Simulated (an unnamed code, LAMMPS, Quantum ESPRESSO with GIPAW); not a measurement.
# What 29Si NMR sees in a model silicate glass

The model is a silicate glass of 31 atoms, Si9Ca2O20, relaxed by DFT.

```csv
atom,surroundings,further,mean bond (Å),bridge angle (°)
Si1,Q3,next 3 Si,1.642,147
Si2,Q3,next 3 Si,1.636,136
Si3,Q3,next 3 Si,1.649,143
Si4,Q4,next 4 Si,1.637,138
Si5,Q3,next 3 Si,1.634,148
Si6,Q4,next 4 Si,1.634,149
Si7,Q4,next 4 Si,1.634,141
Si8,Q4,next 4 Si,1.644,141
Si9,Q4,next 4 Si,1.636,135
```

Q: Estimate the NMR parameters of these atoms (PBE; GIPAW shieldings, PAW field gradients).

To turn shieldings into shifts, lines fitted to measured solids are used. 29Si: δ = (307.6 − σ) / 1.246, zero at TMS, fitted to 11 measured sites in Al2Si2O5(OH)4, Al2SiO5, BaSiO3, Li2Si2O5, LiAlSi2O6, Mg3Si4O10(OH)2, Na2Si2O5, SiO2 and SrLi2SiO4 and others, with a scatter of 1.4 ppm (standard error over the points kept). Those crystals were relaxed in atoms and cell by the unnamed code on the PAW set used for this model (soft_1). The σ that goes into the line is σ_iso plus the shape term of a spherical sample, 7.3 ppm here. No line is used for 43Ca: fewer than four measured compounds were at hand. The silicon line rests on four-coordinate oxides alone. Of the shifts, some of 29Si (fitted from -108.5 to -68 ppm) lie beyond the fitted range, where the error can exceed the scatter.

σ_iso holds no macroscopic shape term. These nuclei have spin ½ and no quadrupolar coupling.

```csv
atom,σ_iso (ppm),span (ppm),δ_iso (ppm)
Si1,433.4,122.7,-106.8
Si2,419.7,79.7,-95.8
Si3,430.7,136.9,-104.6
Si4,426.8,21.6,-101.5
Si5,425.3,108.0,-100.4
Si6,438.4,37.6,-110.8
Si7,429.7,19.6,-103.9
Si8,424.3,77.4,-99.5
Si9,422.0,37.8,-97.7
```

The mean 29Si shift doesn't fall clearly at every step from Q3 to Q4 here (-0.8 ppm per bridge), as the usual order would have it; the classes hold few atoms. Over the 5 sites of class Q4, δ_iso falls with the mean bridging angle, by 0.94 ppm for each degree (correlation -0.93; few points, so a rough guide). The shares of structural units belong to this one small cell, cooled at 20 K/ps, and are not those of a real glass. The k mesh (2×2×2, shifted) is coarse and was not converged for this cell. The reference line of 29Si has a scatter of 1.4 ppm.

Wall times in the study that this comes from, which may hold more runs than are used here (PBE, Ca2Si9O20, 31 atoms, k-mesh 2×2×2), on shared hosts:

| program | run | cutoff | hardware | wall time |
| --- | --- | --- | --- | --- |
| unnamed code | SCF and fields at the nuclei | 420 eV | 8 threads of Arm Neoverse V2 | 6.3 s |

Each time is that of one step. Some steps read the files of earlier runs, which need not all be listed here.

[Logs are printed without paths, hosts, clocks, repeated set-up lines and the standing remarks that a program may print on its own settings, such as how far it seeks lower states.]

[Hosts, paths, dates, database ids (printed as entryN), source tags and the programs' standing remarks are cut or masked in the printed files.]

[Where a shifted k mesh is named, it is that of the shielding runs; field gradients and relaxations by the unnamed code can have run on the unshifted mesh.]

[This study's Quantum ESPRESSO runs used a patched development version (8.0dev).]
